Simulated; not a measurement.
## TlCl (model cell, started as layered BN type): phonons and vibrational spectra

Aim: the vibrations of TlCl (model cell, started as layered BN type), their spectra, and whether the structure is stable.

Program: an electronic-structure code. Level of theory: DFT PBEsol, scalar-relativistic, plane waves, PAW; PAW set soft_1. Results are calculated unless marked as measured.

Most raw output is cut from this account.

The structure was built from a prototype and need not be the compound's stable phase.

### 1. Starting point

Symmetry: P6_3/mmc, No. 194, hexagonal system. The conventional cell has a = 5.274 Å, b = 5.274 Å, c = 7.613 Å, α = 90.00°, β = 90.00°, γ = 120.00°. Nearest to Tl lie 3 Cl at 3.05 Å. Nearest to Cl lie 3 Tl at 3.05 Å. Farther neighbours and most contacts between anions are not listed.

### 2. Relaxation

Harmonic phonons are second derivatives at a point where the forces vanish, and they are wanted at zero stress, so atoms and cell are relaxed first.

File input.yaml:

```yaml
crystal:
  lattice:
    - [5.27444, 0.0, 0.0]
    - [-2.63722, 4.5678, 0.0]
    - [0.0, 0.0, 7.613]
  atoms:
    - { symbol: Tl, position: [0.333333, 0.666667, 0.25] }
    - { symbol: Tl, position: [0.666667, 0.333333, 0.75] }
    - { symbol: Cl, position: [0.666667, 0.333333, 0.25] }
    - { symbol: Cl, position: [0.333333, 0.666667, 0.75] }
kpoints:
  mp_grid: { grid: [6, 6, 4] }
hamiltonian:
  xc: pbesol
  pseudopotentials: { kind: paw, paw: { folder: soft_1 }, xc_functional: pbe }
scf:
  occupations: { method: gaussian, width: 0.02 }
output:
  forces: true
  stress: true
  eigenvalues: true
relax:
  adjacent_minimum: "off"
  f_tol: 0.005
  max_steps: 80
  cell: { stress_tol: 0.05 }
```

The run is started by

```
> dft run input.yaml --threads 4 --pin off --max-ram 10240MiB --backend cpu --events-out ev --progress --plain --runs-dir out
```

It took 7.2 s on 4 threads of Arm Neoverse V2, shared host; peak memory 0.57 GiB; 27 s of CPU time.

Relaxation path:

| step | energy less that of the first step (eV) | largest force component (eV/Å) | pressure (GPa) | volume (Å³) |
| --- | --- | --- | --- | --- |
| 1 | 0.0000 | 0.0000 | -1.01 | 183.42 |
| 2 | -0.0962 | 0.0000 | -0.70 | 173.36 |
| 3 | -0.2057 | 0.0000 | -0.52 | 165.12 |
| 4 | -0.2974 | 0.0000 | -0.15 | 157.80 |
| 5 | -0.3224 | 0.0000 | 0.12 | 155.13 |
| 6 | -0.3232 | 0.0000 | 0.01 | 156.08 |
| 7* | -0.3229 | 0.0000 | 0.01 | 156.08 |

Relaxation steps marked * repeat the geometry before them on a plane-wave basis chosen anew for their cell, so energy and pressure can jump there.

The run keeps the 24 symmetry operations that it works with, so distortions that break them were not tested.

| cell as run | before | after | change |
| --- | --- | --- | --- |
| a (Å) | 5.274 | 5.345 | +1.3 % |
| b (Å) | 5.274 | 5.345 | +1.3 % |
| c (Å) | 7.613 | 6.308 | -17.1 % |
| volume (Å³/atom) | 45.85 | 39.02 | -14.9 % |

The relaxed structure:

```cif
data_structure
_symmetry_space_group_name_H-M 'P 1'
_symmetry_Int_Tables_number 1
_cell_length_a 5.3453
_cell_length_b 5.3453
_cell_length_c 6.3077
_cell_angle_alpha 90.000
_cell_angle_beta 90.000
_cell_angle_gamma 120.000
_cell_volume 156.08
loop_
_atom_site_label
_atom_site_type_symbol
_atom_site_fract_x
_atom_site_fract_y
_atom_site_fract_z
_atom_site_occupancy
Tl1 Tl 0.33333 0.66667 0.25000 1
Tl2 Tl 0.66667 0.33333 0.75000 1
Cl3 Cl 0.66667 0.33333 0.25000 1
Cl4 Cl 0.33333 0.66667 0.75000 1
```

This step gave:

```
pressure           : 0.01273 GPa
gap on the k-mesh  : 3.153 eV
volume per atom    : 39.02 Å³
direct gap on mesh : 3.201 eV
```

In this step the volume went from 45.85 to 39.02 Å³/atom.

### 3. Bringing the structure to rest

The relaxation is repeated from its end on the same settings, as a check that it has come to rest.

input.yaml, the sections that differ from step 2:

```yaml
crystal:
  lattice:
    - [5.3452785909, 0.0, 0.0]
    - [-2.6726392955, 4.62914705, 0.0]
    - [0.0, 0.0, 6.3077375074]
  atoms:
    - { symbol: Tl, position: [0.3333333333, 0.6666666667, 0.25] }
    - { symbol: Tl, position: [0.6666666667, 0.3333333333, 0.75] }
    - { symbol: Cl, position: [0.6666666667, 0.3333333333, 0.25] }
    - { symbol: Cl, position: [0.3333333333, 0.6666666667, 0.75] }
output:
  forces: true
  stress: true
  eigenvalues: true
  write_density: true
  write_potential: true
  elf: true
  volumetric_format: npy
# kpoints, hamiltonian, scf, relax: as in step 2
```

Wall time 2.5 s (4 threads); peak memory 0.54 GiB.

Little changed from the start: no atom moved by 0.005 Å and no cell edge by 0.1 %.

In this step the volume went from 39.02 to 39.02 Å³/atom.

### 4. Relaxing to small forces for the phonons, k-mesh 6×6×4

Phonons need a cell at rest on their own settings, so the relaxation is repeated with tight tolerances on forces and stress, using the mesh and the filling of the phonon run that follows.

input.yaml, the sections that differ from step 3:

```yaml
scf:
  occupations: { method: fixed }
output:
  forces: true
  stress: true
  eigenvalues: true
relax:
  adjacent_minimum: "off"
  f_tol: 0.001
  max_steps: 60
  cell: { stress_tol: 0.01 }
# crystal, kpoints, hamiltonian: as in step 3
```

It took 4 s on 4 threads; peak memory 0.52 GiB; 15 s of CPU time.

Little changed from the start: no atom moved by 0.005 Å and no cell edge by 0.1 %.

Numbers from this step:

| Quantity | Value |
| --- | --- |
| pressure | 3.99e-7 GPa |
| gap on the k-mesh | 3.154 eV |
| volume per atom | 39.05 Å³ |
| direct gap on mesh | 3.202 eV |

The forces vanish by symmetry and the pressure is 0.000 GPa, within the tolerances set. The cell now holds 39.05 Å³/atom.

### 5. A first phonon run

The phonons are first tried on the mesh that the gap suggested.

input.yaml, the sections that differ from step 4:

```yaml
crystal:
  lattice:
    - [5.3483869645, 0.0, 0.0]
    - [-2.6741934823, 4.6318389805, 0.0]
    - [0.0, 0.0, 6.3056343647]
  atoms:
    - { symbol: Tl, position: [0.3333333333, 0.6666666667, 0.25] }
    - { symbol: Tl, position: [0.6666666667, 0.3333333333, 0.75] }
    - { symbol: Cl, position: [0.6666666667, 0.3333333333, 0.25] }
    - { symbol: Cl, position: [0.3333333333, 0.6666666667, 0.75] }
output:
  eigenvalues: true
phonons:
  method: dfpt
  dielectric: true
  rigid_motions: translations
  raman: true
# kpoints, hamiltonian, scf: as in step 4
# relax: removed
```

Wall time 3.7 min (4 threads); peak memory 2 GiB.

This step gave:

```yaml
sum_rule_residual_before_enforcement: 9.89e-5 eV/Å²
miss_of_the_charge_sum_rule: 0.006093 e
estimated_error_of_the_dielectric_tensor: 0.01337
estimated_error_of_the_born_charges: 0.01661 e
point_group: 6/mmm
highest_optical_mode_at_the_zone_centre_no_lo_to_term: 104.2 cm⁻¹
lowest_optical_zone_centre_mode: 20.62 cm⁻¹
mean_high_frequency_dielectric_constant: 3.542
largest_born_charge_third_of_the_trace: 1.639 e
mean_static_dielectric_constant: 11.02
top_of_the_zone_centre_spectrum_with_the_field: 160.9 cm⁻¹
```

The highest optical mode at Γ without the field comes at 104.2 cm⁻¹, but the log warns of the mesh: “the force constants stand on the 6×6×4 k-mesh, whose period is 13.13 times the interband length at k = (0.3333, 0.3333, -0.5000), direct gap 3.202 eV, under 14: take them and everything formed from them as unconverged”.

### 6. Tight relaxation, k-mesh 9×9×6

The k mesh is raised to 9×9×6 since a zone-centre run on the first mesh warned that it was too coarse for the force constants, and the cell is relaxed again on it.

input.yaml, the sections that differ from step 5:

```yaml
kpoints:
  mp_grid: { grid: [9, 9, 6] }
output:
  forces: true
  stress: true
  eigenvalues: true
relax:
  adjacent_minimum: "off"
  f_tol: 0.001
  max_steps: 60
  cell: { stress_tol: 0.01 }
# crystal, hamiltonian, scf: as in step 5
# phonons: removed
```

The job ended after 8 s (4 threads; peak memory 0.58 GiB; 30 s of CPU time).

Little changed from the start: no atom moved by 0.005 Å and no cell edge by 0.1 %.

This step gave:

```
pressure           : 3.87e-4 GPa
gap on the k-mesh  : 3.161 eV
volume per atom    : 39.03 Å³
direct gap on mesh : 3.201 eV
```

The forces vanish by symmetry and the pressure is 0.000 GPa, within the tolerances set. The cell now holds 39.03 Å³/atom.

### 7. Zone-centre response

The zone centre comes first: it holds the modes that light can see, as far as symmetry allows. The response to a homogeneous field gives the Born charges and the dielectric tensor, and its change with displacement the Raman tensors.

input.yaml, the sections that differ from step 6:

```yaml
crystal:
  lattice:
    - [5.349471983, 0.0, 0.0]
    - [-2.6747359915, 4.6327786341, 0.0]
    - [0.0, 0.0, 6.2997996171]
  atoms:
    - { symbol: Tl, position: [0.3333333333, 0.6666666667, 0.25] }
    - { symbol: Tl, position: [0.6666666667, 0.3333333333, 0.75] }
    - { symbol: Cl, position: [0.6666666667, 0.3333333333, 0.25] }
    - { symbol: Cl, position: [0.3333333333, 0.6666666667, 0.75] }
output:
  eigenvalues: true
phonons:
  method: dfpt
  dielectric: true
  rigid_motions: translations
  raman: true
# kpoints, hamiltonian, scf: as in step 6
# relax: removed
```

It took 6.3 min on 4 threads; peak memory 2.3 GiB.

Numbers from this step:

| Property | Result |
| --- | --- |
| sum-rule residual before enforcement | 9.35e-5 eV/Å² |
| miss of the charge sum rule | 0.005336 e |
| estimated error of the dielectric tensor | 0.01103 |
| estimated error of the Born charges | 0.01679 e |
| highest optical mode at the zone centre (no LO-TO term) | 104.3 cm⁻¹ |
| lowest optical zone-centre mode | 21.24 cm⁻¹ |
| mean high-frequency dielectric constant | 3.544 |
| largest Born charge (third of the trace) | 1.640 e |
| mean static dielectric constant | 10.91 |
| top of the zone-centre spectrum with the field | 161.7 cm⁻¹ |

Without the LO-TO term. Patterns of degenerate modes are one choice out of their space. The modes at Γ (shares of kinetic energy by element, %):

| mode | frequency (cm⁻¹) | symmetry | Tl % | Cl % |
| --- | --- | --- | --- | --- |
| 1 | 0.0 | acoustic | 85 | 15 |
| 2 | 0.0 | acoustic | 85 | 15 |
| 3 | 0.0 | acoustic | 85 | 15 |
| 4 | 21.2 | E2g | 83 | 17 |
| 5 | 21.2 | E2g | 83 | 17 |
| 6 | 33.1 | B1g | 64 | 36 |
| 7 | 59.6 | B1g | 36 | 64 |
| 8 | 76.7 | A2u | 15 | 85 |
| 9 | 94.8 | E2g | 17 | 83 |
| 10 | 94.8 | E2g | 17 | 83 |
| 11 | 104.3 | E1u | 15 | 85 |
| 12 | 104.3 | E1u | 15 | 85 |

Displacements in mode 4 (21.2 cm⁻¹), the largest set to 1:
```
Tl1 -0.15  0.91  0.00
Tl2  0.15 -0.91  0.00
Cl3 -0.17  1.00  0.00
Cl4  0.17 -1.00  0.00
```

Displacements in mode 11 (104.3 cm⁻¹), the largest set to 1:
```
Tl1  0.00 -0.17  0.00
Tl2  0.00 -0.17  0.00
Cl3  0.00  1.00  0.00
Cl4  0.00  1.00  0.00
```

Optical modes at the zone centre, without and with the macroscopic field of the longitudinal modes; each column is sorted by frequency, so a row need not hold one and the same mode. Modes with and without the field, by row:

| rank among optical modes | no field (cm⁻¹) | q along (1, 0, 0) (cm⁻¹) | q along (0, 0, 1) (cm⁻¹) |
| --- | --- | --- | --- |
| 1 | 21.2 | 21.2 | 21.2 |
| 2 | 21.2 | 21.2 | 21.2 |
| 3 | 33.1 | 33.1 | 33.1 |
| 4 | 59.6 | 59.6 | 59.6 |
| 5 | 76.7 | 76.7 | 94.8 |
| 6 | 94.8 | 94.8 | 94.8 |
| 7 | 94.8 | 94.8 | 104.3 |
| 8 | 104.3 | 104.3 | 104.3 |
| 9 | 104.3 | 156.7 | 161.7 |

Born charge (rows field, columns displacement) (e), principal values of the symmetric part by kind of site:

| atom | atoms with these values | low | middle | high | mean |
| --- | --- | --- | --- | --- | --- |
| Tl1 | 2 | 1.48 | 1.48 | 1.97 | 1.64 |
| Cl3 | 2 | -1.97 | -1.48 | -1.48 | -1.64 |

In full for Tl1:

```
1.48 0.00 0.00
0.00 1.48 0.00
0.00 0.00 1.97
```

High-frequency dielectric tensor:

```
3.32 0.00 0.00
0.00 3.32 0.00
0.00 0.00 4.00
```

Static dielectric tensor (ions relaxed, fixed cell):

```
 7.49  0.00  0.00
 0.00  7.49  0.00
 0.00  0.00 17.76
```

Transverse modes. Lines of the infrared spectrum (strongest = 100):

| position (cm⁻¹) | label | relative intensity |
| --- | --- | --- |
| 21 | E2g | 0.0 |
| 33 | B1g | 0.0 |
| 60 | B1g | 0.0 |
| 77 | A2u | 89 |
| 95 | E2g | 0.0 |
| 104 | E1u | 100 |

Activity x (w_L - w)^4 (n + 1)/w, 532 nm, 300 K; modes without the macroscopic field alone. Raman lines, with heights relative to the strongest:

| position (cm⁻¹) | label | relative intensity |
| --- | --- | --- |
| 21 | E2g | 0.1 |
| 33 | B1g | 0.0 |
| 60 | B1g | 0.0 |
| 77 | A2u | 0.0 |
| 95 | E2g | 100 |
| 104 | E1u | 0.0 |

Before it was imposed, the acoustic sum rule was missed by 9.4e-5 eV/Å² and the charge sum rule by 0.0053 e. Small misses are needed for a sound result but don't prove that mesh and cutoff are converged. Against the first mesh the highest mode moved by +0.0 cm⁻¹. The lowest optical mode is real, 21.2 cm⁻¹.

### 8. Response at finite wavevector

Stability and thermal properties need the whole zone. Linear response on a 3×3×2 q mesh gives force constants as far as a supercell of that size would, and the tensors from the zone-centre run are typed in so that the long-range dipole term is interpolated apart.

input.yaml, the sections that differ from step 7:

```yaml
phonons:
  method: dfpt
  qmesh: [3, 3, 2]
  temperatures: { t_max: 1000, t_step: 50 }
  qpath:
    path:
      - [[0.0, 0.0, 0.0], [0.5, 0.0, 0.0], [0.33333333, 0.33333333, 0.0], [0.0, 0.0, 0.0], [0.0, 0.0, 0.5], [0.5, 0.0, 0.5], [0.33333333, 0.33333333, 0.5], [0.0, 0.0, 0.5]]
      - [[0.5, 0.0, 0.5], [0.5, 0.0, 0.0]]
      - [[0.33333333, 0.33333333, 0.5], [0.33333333, 0.33333333, 0.0]]
    npoints: 10
  non_analytic_term:
    high_frequency_dielectric_tensor: [[3.3181, 0.0, 0.0], [0.0, 3.3181, 0.0], [0.0, 0.0, 3.9962]]
    born_effective_charges:
      - { species: Tl, tensor: [[1.475, 0.0, 0.0], [0.0, 1.475, 0.0], [0.0, 0.0, 1.9695]] }
      - { species: Tl, tensor: [[1.475, 0.0, 0.0], [0.0, 1.475, 0.0], [0.0, 0.0, 1.9695]] }
      - { species: Cl, tensor: [[-1.475, 0.0, 0.0], [0.0, -1.475, 0.0], [0.0, 0.0, -1.9695]] }
      - { species: Cl, tensor: [[-1.475, 0.0, 0.0], [0.0, -1.475, 0.0], [0.0, 0.0, -1.9695]] }
    source: "zone-centre run at this cell"
# crystal, kpoints, hamiltonian, scf, output: as in step 7
```

The job ended after 4.5 min (4 threads; peak memory 1.8 GiB).

This step gave:

```yaml
sum_rule_residual_before_enforcement: 7.42e-5 eV/Å²
lowest_frequency_on_the_path: -6.350 cm⁻¹
highest_frequency_on_the_path_or_at_a_solved_wavevector: 161.7 cm⁻¹
lowest_mode_on_the_q_mesh_acoustic_modes_at_gamma_apart: 3.51 cm⁻¹
```

Frequencies (cm⁻¹) solved at each irreducible wavevector; negative means imaginary. Frequencies by wavevector, by row:

| q in reciprocal lattice units | star | mode 1 | mode 2 | mode 3 | mode 4 | mode 10 | mode 11 | mode 12 |
| --- | --- | --- | --- | --- | --- | --- | --- | --- |
| 0 0 0 | 1 | 0 | 0 | 0 | 21.2 | 94.8 | 104.3 | 104.3 |
| 0 0 -0.5 | 1 | 16.7 | 16.7 | 16.7 | 16.7 | 101.7 | 141.1 | 141.1 |
| 0 0.3333 0 | 6 | 3.5 | 16.9 | 21.7 | 30.2 | 90.8 | 114.4 | 142.7 |
| 0 0.3333 -0.5 | 6 | 18.2 | 18.2 | 35.1 | 35.1 | 107.9 | 147.3 | 147.3 |
| 0.3333 0.3333 0 | 2 | 12.2 | 24.8 | 24.8 | 28.8 | 75.1 | 131.2 | 131.2 |
| 0.3333 0.3333 -0.5 | 2 | 25.8 | 25.8 | 34.8 | 34.8 | 111.1 | 148.4 | 148.4 |

Interpolated from a 3×3×2 q mesh, with the LO-TO term (at Γ the limit along the path; where Γ stands inside the path, tables give the limit on arrival). The phonon branches at the labelled points (cm⁻¹):

| point | branch 1 | branch 2 | branch 3 | branch 4 | branch 9 | branch 10 | branch 11 | branch 12 |
| --- | --- | --- | --- | --- | --- | --- | --- | --- |
| Γ | 0 | 0 | 0 | 21 | 95 | 95 | 104 | 157 |
| halfway | -6 | 13 | 16 | 32 | 85 | 98 | 109 | 148 |
| M | 11 | 21 | 28 | 31 | 76 | 81 | 119 | 137 |
| halfway | 11 | 22 | 27 | 30 | 74 | 79 | 124 | 136 |
| K | 12 | 25 | 25 | 29 | 72 | 75 | 131 | 131 |
| halfway | -5 | 15 | 20 | 31 | 83 | 95 | 112 | 145 |
| Γ | 0 | 0 | 0 | 21 | 95 | 95 | 104 | 157 |
| halfway | 10 | 10 | 20 | 20 | 97 | 104 | 104 | 159 |
| A | 17 | 17 | 17 | 17 | 102 | 102 | 141 | 141 |
| halfway | 16 | 16 | 32 | 32 | 106 | 106 | 146 | 146 |
| L | 22 | 22 | 36 | 36 | 109 | 109 | 148 | 148 |
| halfway | 24 | 24 | 36 | 36 | 110 | 110 | 148 | 148 |
| H | 26 | 26 | 35 | 35 | 111 | 111 | 148 | 148 |
| halfway | 17 | 17 | 34 | 34 | 107 | 107 | 146 | 146 |
| A | 17 | 17 | 17 | 17 | 102 | 102 | 141 | 141 |
| jump to L | 22 | 22 | 36 | 36 | 109 | 109 | 148 | 148 |
| halfway | 15 | 29 | 33 | 36 | 92 | 100 | 130 | 141 |
| M | 11 | 21 | 28 | 31 | 76 | 81 | 119 | 137 |
| jump to H | 26 | 26 | 35 | 35 | 111 | 111 | 148 | 148 |
| halfway | 19 | 28 | 34 | 34 | 98 | 98 | 137 | 137 |
| K | 12 | 25 | 25 | 29 | 72 | 75 | 131 | 131 |

(Continued in part 2 of 2.)

[Logs are printed without paths, hosts, clocks, repeated set-up lines and the standing remarks that a program may print on its own settings, such as how far it seeks lower states.]

[Hosts, paths, dates, database ids (printed as entryN), source tags and the programs' standing remarks are cut or masked in the printed files.]
